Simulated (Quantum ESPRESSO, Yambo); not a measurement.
Two runs on BiTeI (1T monolayer (Janus)).

The cell holds 3 atoms: 1 Bi, 1 Te and 1 I. Its edges and angles: a = 4.427 Å, b = 4.427 Å, c = 16.000 Å, α = 90.0°, β = 90.0°, γ = 120.0°. Vacuum lies along c.

```xyz
3
Lattice="4.4267 0.0000 0.0000 -2.2133 3.8336 0.0000 0.0000 0.0000 16.0000" Properties=species:S:1:pos:R:3
Bi    0.0000    0.0000    8.1209
Te    0.0000    2.5557    9.8264
I     2.2133    1.2779    6.0527
```

The structure was relaxed with PBE. The runs that relaxed it are not among those shown. Spin-orbit coupling is left out unless a run names it.

The first (Yambo, G0W0 on PBE, norm-conserving files, 6×6×1 mesh, 203 bands, screening to 108.8 eV, Godby-Needs plasmon pole) moved the gap on the mesh from 1.56 eV to 2.49 eV.

Q: What gap does the second give (Yambo, one-shot Hartree-Fock on PBE, norm-conserving files, 6×6×1 mesh, 203 bands, static)?

6.24 eV, that is +3.75 eV from the first. Without screening, exchange opens the gap far too much.

Where an edge is built on 6p states of lead, bismuth or thallium, scalar-relativistic gaps usually stand too wide, by a few tenths to over one eV.

The many-body steps are scalar-relativistic: spin-orbit coupling is not in them.

Wall times in the study that this comes from, which may hold more runs than are used here (BiTeI, 3 atoms, cutoff 88 Ry), all on 8 MPI ranks of Arm Neoverse V1, shared host:

| program | run | level | k-mesh | bands | screening cutoff | frequencies | wall time |
| --- | --- | --- | --- | --- | --- | --- | --- |
| Quantum ESPRESSO's pw.x | SCF | PBE | 9×9×1 | – | – | – | 64 s |
| Quantum ESPRESSO's pw.x | states at fixed density | PBE | 6×6×1 | 397 | – | – | 3.8 min |

Each time is that of one step. Some steps read the files of earlier runs, which need not all be listed here.

[Paths, hosts, dates, memory and timing lines, banners, echoed tables and standing remarks are left out of the program output.]

[Logs are printed without paths, hosts, clocks, repeated set-up lines and the standing remarks that a program may print on its own settings, such as how far it seeks lower states.]

[Runs of the session that timed out or met a known fault of the program may be left out.]

[Hosts, paths, dates, database ids (printed as entryN), source tags and the programs' standing remarks are cut or masked in the printed files.]

[This study's Quantum ESPRESSO runs used version 7.5.]
